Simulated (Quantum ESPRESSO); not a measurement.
**Band extrema and thermoelectric coefficients of GaN**

Aim: where do the bands of GaN have their extrema, how heavy are electrons and holes, and what Seebeck coefficient follows?

Main program and level: Quantum ESPRESSO 7.5; DFT PBEsol, scalar-relativistic, plane waves, GBRV ultrasoft pseudopotentials.

## Step 1: The structure

The structure is cubic, space group F-43m (No. 216). Conventional cell: a = 4.500 Å, b = 4.500 Å, c = 4.500 Å, α = 90.00°, β = 90.00°, γ = 90.00°. Nearest to Ga lie 4 N at 1.95 Å. Nearest to N lie 4 Ga at 1.95 Å. Farther neighbours and most contacts between anions are not listed.

## Step 2: A first look on a coarse mesh

A cheap first run: it tells metal from semiconductor and sets the mesh and the occupations of what follows.

Input file probe.in:

```
&CONTROL
  calculation = 'scf'
  prefix      = 'x'
  outdir      = './tmp'
  pseudo_dir  = './pseudo'
  tprnfor     = .true.
  tstress     = .true.
  verbosity   = 'high'
/
&SYSTEM
  ibrav       = 0
  nat         = 2
  ntyp        = 2
  ecutwfc     = 45.0
  ecutrho     = 270.0
  occupations = 'smearing'
  smearing    = 'gaussian'
  degauss     = 0.01
/
&ELECTRONS
  conv_thr         = 1.0d-07
  mixing_beta      = 0.7
  electron_maxstep = 100
/
ATOMIC_SPECIES
 Ga     69.7230  Ga.upf
 N      14.0070  N.upf
CELL_PARAMETERS angstrom
     0.000000000    2.250000000    2.250000000
     2.250000000    0.000000000    2.250000000
     2.250000000    2.250000000    0.000000000
ATOMIC_POSITIONS crystal
 Ga     0.000000000   0.000000000   0.000000000
 N      0.250000000   0.250000000   0.250000000
K_POINTS automatic
 8 8 8 0 0 0
```

Run with:

```console
$ OMP_NUM_THREADS=1 mpirun -n 4 pw.x -nk 4 -in probe.in > probe.out
```

What it wrote:

```text
Program PWSCF v.7.5

     This program is part of the open-source Quantum ESPRESSO suite
     for quantum simulation of materials; please cite
         "P. Giannozzi et al., J. Phys.:Condens. Matter 21 395502 (2009);
         "P. Giannozzi et al., J. Phys.:Condens. Matter 29 465901 (2017);
         "P. Giannozzi et al., J. Chem. Phys. 152 154105 (2020);
     in publications or presentations arising from this work. More details at

     Message from routine setup:
     using ibrav=0 with symmetry is DISCOURAGED, use correct ibrav instead

     G-vector sticks info
     --------------------
     sticks:   dense  smooth     PW     G-vecs:    dense   smooth      PW
     Sum         673     439    151                11575     6231    1211

     Using Slab Decomposition

     bravais-lattice index     =            0
     lattice parameter (alat)  =       6.0131  a.u.
     unit-cell volume          =     153.7355 (a.u.)^3
     number of atoms/cell      =            2
     number of atomic types    =            2
     number of electrons       =        24.00
     number of Kohn-Sham states=           16
     kinetic-energy cutoff     =      45.0000  Ry
     charge density cutoff     =     270.0000  Ry
     scf convergence threshold =      1.0E-07
     mixing beta               =       0.7000
     number of iterations used =            8  plain     mixing
     Exchange-correlation= SLA  PW   PSX  PSC
                           (   1   4  10   8   0   0   0)

     celldm(1)=   6.013072  celldm(2)=   0.000000  celldm(3)=   0.000000
     celldm(4)=   0.000000  celldm(5)=   0.000000  celldm(6)=   0.000000

     crystal axes: (cart. coord. in units of alat)
               a(1) = (   0.000000   0.707107   0.707107 )
               a(2) = (   0.707107   0.000000   0.707107 )
               a(3) = (   0.707107   0.707107   0.000000 )

     reciprocal axes: (cart. coord. in units 2 pi/alat)
               b(1) = ( -0.707107  0.707107  0.707107 )
               b(2) = (  0.707107 -0.707107  0.707107 )
               b(3) = (  0.707107  0.707107 -0.707107 )

     PseudoPot. # 1 for Ga read from file:
     ./pseudo/Ga.upf
     Pseudo is Ultrasoft + core correction, Zval = 19.0
     Using radial grid of  871 points,  6 beta functions with:
                l(1) =   0
                l(2) =   0
                l(3) =   1
                l(4) =   1
                l(5) =   2
                l(6) =   2
     Q(r) pseudized with  8 coefficients,  rinner =    1.250   1.250   1.250
                                                       1.250   1.250

     PseudoPot. # 2 for N  read from file:
     ./pseudo/N.upf
     Pseudo is Ultrasoft + core correction, Zval =  5.0
     Using radial grid of  729 points,  4 beta functions with:
                l(1) =   0
                l(2) =   0
                l(3) =   1
                l(4) =   1
     Q(r) pseudized with  8 coefficients,  rinner =    0.900   0.900   0.900

     atomic species   valence    mass     pseudopotential
     Ga               19.00    69.72300     Ga( 1.00)
     N                 5.00    14.00700     N ( 1.00)

     24 Sym. Ops. (no inversion) found

                                    s                        frac. trans.

      isym =  1     identity

 cryst.   s( 1) = (     1          0          0      )
                  (     0          1          0      )
                  (     0          0          1      )

 cart.    s( 1) = (  1.0000000 -0.0000000  0.0000000 )
                  ( -0.0000000  1.0000000  0.0000000 )
                  ( -0.0000000  0.0000000  1.0000000 )

      isym =  2     180 deg rotation - cart. axis [0,0,1]

 cryst.   s( 2) = (     0          1         -1      )
                  (     1          0         -1      )
                  (     0          0         -1      )

 cart.    s( 2) = ( -1.0000000  0.0000000  0.0000000 )
                  (  0.0000000 -1.0000000  0.0000000 )
                  (  0.0000000 -0.0000000  1.0000000 )

      isym =  3     180 deg rotation - cart. axis [0,1,0]

 cryst.   s( 3) = (     0         -1          1      )
                  (     0         -1          0      )
                  (     1         -1          0      )

 cart.    s( 3) = ( -1.0000000 -0.0000000 -0.0000000 )
                  (  0.0000000  1.0000000 -0.0000000 )
                  (  0.0000000  0.0000000 -1.0000000 )

      isym =  4     180 deg rotation - cart. axis [1,0,0]

 cryst.   s( 4) = (    -1          0          0      )
                  (    -1          0          1      )
                  (    -1          1          0      )

 cart.    s( 4) = (  1.0000000  0.0000000 -0.0000000 )
                  ( -0.0000000 -1.0000000 -0.0000000 )
                  ( -0.0000000 -0.0000000 -1.0000000 )

      isym =  5     120 deg rotation - cart. axis [-1,-1,-1]

 cryst.   s( 5) = (     0          0          1      )
[...]
cart.    s( 5) = (  0.0000000  1.0000000 -0.0000000 )
[...]
isym =  6     120 deg rotation - cart. axis [-1,1,1]

 cryst.   s( 6) = (     1         -1          0      )
[...]
cart.    s( 6) = ( -0.0000000 -1.0000000 -0.0000000 )
[...]
isym =  7     120 deg rotation - cart. axis [1,1,-1]

 cryst.   s( 7) = (    -1          1          0      )
[...]
cart.    s( 7) = ( -0.0000000  1.0000000  0.0000000 )
[...]
isym =  8     120 deg rotation - cart. axis [1,-1,1]

 cryst.   s( 8) = (     0          0         -1      )
[...]
cart.    s( 8) = (  0.0000000 -1.0000000  0.0000000 )
[...]
isym =  9     120 deg rotation - cart. axis [1,1,1]

 cryst.   s( 9) = (     0          1          0      )
[...]
cart.    s( 9) = ( -0.0000000  0.0000000  1.0000000 )
[...]
isym = 10     120 deg rotation - cart. axis [-1,1,-1]

 cryst.   s(10) = (    -1          0          1      )
[...]
cart.    s(10) = (  0.0000000 -0.0000000  1.0000000 )
[...]
isym = 11     120 deg rotation - cart. axis [1,-1,-1]

 cryst.   s(11) = (     1          0         -1      )
[...]
cart.    s(11) = (  0.0000000  0.0000000 -1.0000000 )
[...]
isym = 12     120 deg rotation - cart. axis [-1,-1,1]

 cryst.   s(12) = (     0         -1          0      )
[...]
cart.    s(12) = ( -0.0000000 -0.0000000 -1.0000000 )
[...]
isym = 13     inv. 180 deg rotation - cart. axis [1,1,0]

[...]
occupation numbers
[...]
k =-0.2652-0.4419 0.4419 (   787 PWs)   bands (ev):

[...]
occupation numbers
[...]
k =-0.1768-0.3536 0.3536 (   784 PWs)   bands (ev):

[...]
occupation numbers
[...]
k =-0.0884-0.2652 0.2652 (   789 PWs)   bands (ev):

[...]
occupation numbers
[...]
k = 0.0000-0.1768 0.1768 (   799 PWs)   bands (ev):

[...]
occupation numbers
[...]
k = 0.3536 0.0000 0.0000 (   817 PWs)   bands (ev):

[...]
occupation numbers
[...]
k = 0.4419 0.0884-0.0884 (   786 PWs)   bands (ev):

[...]
occupation numbers
[...]
k =-0.1768-0.5303 0.5303 (   781 PWs)   bands (ev):

[...]
occupation numbers
[...]
k =-0.0884-0.4419 0.4419 (   782 PWs)   bands (ev):

[...]
occupation numbers
[...]
k = 0.0000-0.3536 0.3536 (   784 PWs)   bands (ev):

[...]
k = 0.5303-0.0000 0.0000 (   785 PWs)   bands (ev):

[...]
k =-0.0884-0.6187 0.6187 (   777 PWs)   bands (ev):

[...]
k = 0.0000-0.5303 0.5303 (   786 PWs)   bands (ev):

[...]
k =-0.7071 0.0000 0.0000 (   790 PWs)   bands (ev):

[...]
k = 0.3536 0.1768 0.0000 (   788 PWs)   bands (ev):

[...]
occupation numbers
[...]
k =-0.2652-0.4419 0.6187 (   786 PWs)   bands (ev):

[...]
occupation numbers
[...]
k =-0.1768-0.3536 0.5303 (   782 PWs)   bands (ev):

[...]
occupation numbers
[...]
k =-0.1768-0.5303 0.7071 (   772 PWs)   bands (ev):

[...]
occupation numbers
[...]
k =-0.0884-0.4419 0.6187 (   776 PWs)   bands (ev):

[...]
occupation numbers
[...]
k = 0.0000-0.3536 0.5303 (   779 PWs)   bands (ev):

[...]
occupation numbers
[...]
k =-0.7071 0.1768-0.0000 (   772 PWs)   bands (ev):

   -81.7248 -81.7247 -81.7245  -4.0570  -2.5283  -2.4017  -2.3267  -2.2562
    -0.4691   4.7514   7.4966   7.5322  15.2436  18.1939  22.1119  22.9998

     occupation numbers
     1.0000   1.0000   1.0000   1.0000   1.0000   1.0000   1.0000   1.0000
     1.0000   1.0000   1.0000   1.0000   0.0000   0.0000   0.0000   0.0000

          k =-0.7071 0.3536 0.0000 (   772 PWs)   bands (ev):

   -81.7247 -81.7247 -81.7246  -4.0557  -2.4923  -2.4646  -2.3051  -2.3019
    -0.3208   5.0006   7.0088   7.0532  16.8952  19.1679  20.9967  21.7197

     occupation numbers
     1.0000   1.0000   1.0000   1.0000   1.0000   1.0000   1.0000   1.0000
     1.0000   1.0000   1.0000   1.0000   0.0000   0.0000   0.0000   0.0000

     the Fermi energy is    11.5678 ev

!    total energy              =    -435.16894170 Ry
     estimated scf accuracy    <          3.8E-09 Ry
     smearing contrib. (-TS)   =      -0.00000000 Ry
     internal energy E=F+TS    =    -435.16894170 Ry

     The total energy is F=E-TS. E is the sum of the following terms:
     one-electron contribution =    -336.55095555 Ry
     hartree contribution      =     180.88504636 Ry
     xc contribution           =     -53.47091425 Ry
     ewald contribution        =    -226.03211826 Ry

     convergence has been achieved in   9 iterations

     Forces acting on atoms (cartesian axes, Ry/au):

     atom    1 type  1   force =    -0.00000000   -0.00000000    0.00000000
     atom    2 type  2   force =     0.00000000    0.00000000   -0.00000000
     The non-local contrib.  to forces
     atom    1 type  1   force =     0.00000000    0.00000000    0.00000000
     atom    2 type  2   force =    -0.00000000   -0.00000000   -0.00000000
     The ionic contribution  to forces
     atom    1 type  1   force =     0.00000000    0.00000000    0.00000000
     atom    2 type  2   force =     0.00000000   -0.00000000    0.00000000
     The local contribution  to forces
     atom    1 type  1   force =     0.00000000    0.00000000   -0.00000000
     atom    2 type  2   force =    -0.00000000   -0.00000000   -0.00000000
     The core correction contribution to forces
     atom    1 type  1   force =    -0.00000000   -0.00000000    0.00000000
     atom    2 type  2   force =    -0.00000000   -0.00000000   -0.00000000
     The Hubbard contrib.    to forces
     atom    1 type  1   force =     0.00000000    0.00000000    0.00000000
     atom    2 type  2   force =     0.00000000    0.00000000    0.00000000
     The SCF correction term to forces
     atom    1 type  1   force =    -0.00000000    0.00000000    0.00000000
     atom    2 type  2   force =    -0.00000000    0.00000000    0.00000000

     Total force =     0.000000     Total SCF correction =     0.000000

     Computing stress (Cartesian axis) and pressure

          total   stress  (Ry/bohr**3)                   (kbar)     P=       -7.83
  -0.00005324  -0.00000000  -0.00000000           -7.83       -0.00       -0.00
  -0.00000000  -0.00005324  -0.00000000           -0.00       -7.83       -0.00
  -0.00000000  -0.00000000  -0.00005324           -0.00       -0.00       -7.83

     kinetic stress (kbar)  21512.87     -0.00     -0.00
                               -0.00  21512.87     -0.00
                               -0.00     -0.00  21512.87

     local   stress (kbar)  -2540.10      0.00      0.00
                                0.00  -2540.10      0.00
                                0.00      0.00  -2540.10

     nonloc. stress (kbar)   9899.78      0.00     -0.00
                                0.00   9899.78     -0.00
                               -0.00     -0.00   9899.78

     hartree stress (kbar)  57694.57     -0.00      0.00
                               -0.00  57694.57      0.00
                                0.00      0.00  57694.57

     exc-cor stress (kbar)  -6678.77     -0.00      0.00
                               -0.00  -6678.77      0.00
                                0.00      0.00  -6678.77

     corecor stress (kbar)  -7801.64     -0.00      0.00
                               -0.00  -7801.64      0.00
                                0.00      0.00  -7801.64

     ewald   stress (kbar) -72094.55      0.00     -0.00
                                0.00 -72094.55     -0.00
                               -0.00     -0.00 -72094.55

     hubbard stress (kbar)      0.00      0.00      0.00
                                0.00      0.00      0.00
                                0.00      0.00      0.00

     DFT-D   stress (kbar)      0.00      0.00      0.00
[...]
XDM     stress (kbar)      0.00      0.00      0.00
[...]
dft-nl  stress (kbar)      0.00      0.00      0.00
                                0.00      0.00      0.00
                                0.00      0.00      0.00

     TS-vdW  stress (kbar)      0.00      0.00      0.00
                                0.00      0.00      0.00
                                0.00      0.00      0.00

     MDB     stress (kbar)      0.00      0.00      0.00
                                0.00      0.00      0.00
                                0.00      0.00      0.00

     3D-RISM stress (kbar)      0.00      0.00      0.00
                                0.00      0.00      0.00
                                0.00      0.00      0.00

     Writing all to output data dir ./tmp/x.save/ :
     XML data file, charge density, pseudopotentials, collected wavefunctions

   JOB DONE.
```

Wall time 2.5 s (4 MPI ranks of Arm Neoverse V1, shared host); peak memory 0.08 GiB.

This step gave:

| Property | Result |
| --- | --- |
| free energy | -5920.7751 eV |
| energy per atom | -2960.3875 eV |
| volume per atom | 11.39 Å³ |
| pressure | -0.783 GPa |
| gap on the ground-state mesh | 1.714 eV |

The cell starts near rest (-0.8 GPa), and the mesh shows a gap of 1.71 eV.

[end of part 1 of 5]

[Launcher and loader lines and one remark on files are left out of these logs.]

[Logs are printed without paths, hosts, clocks, repeated set-up lines and the standing remarks that a program may print on its own settings, such as how far it seeks lower states.]

[Hosts, paths, dates, database ids (printed as entryN), source tags and the programs' standing remarks are cut or masked in the printed files.]
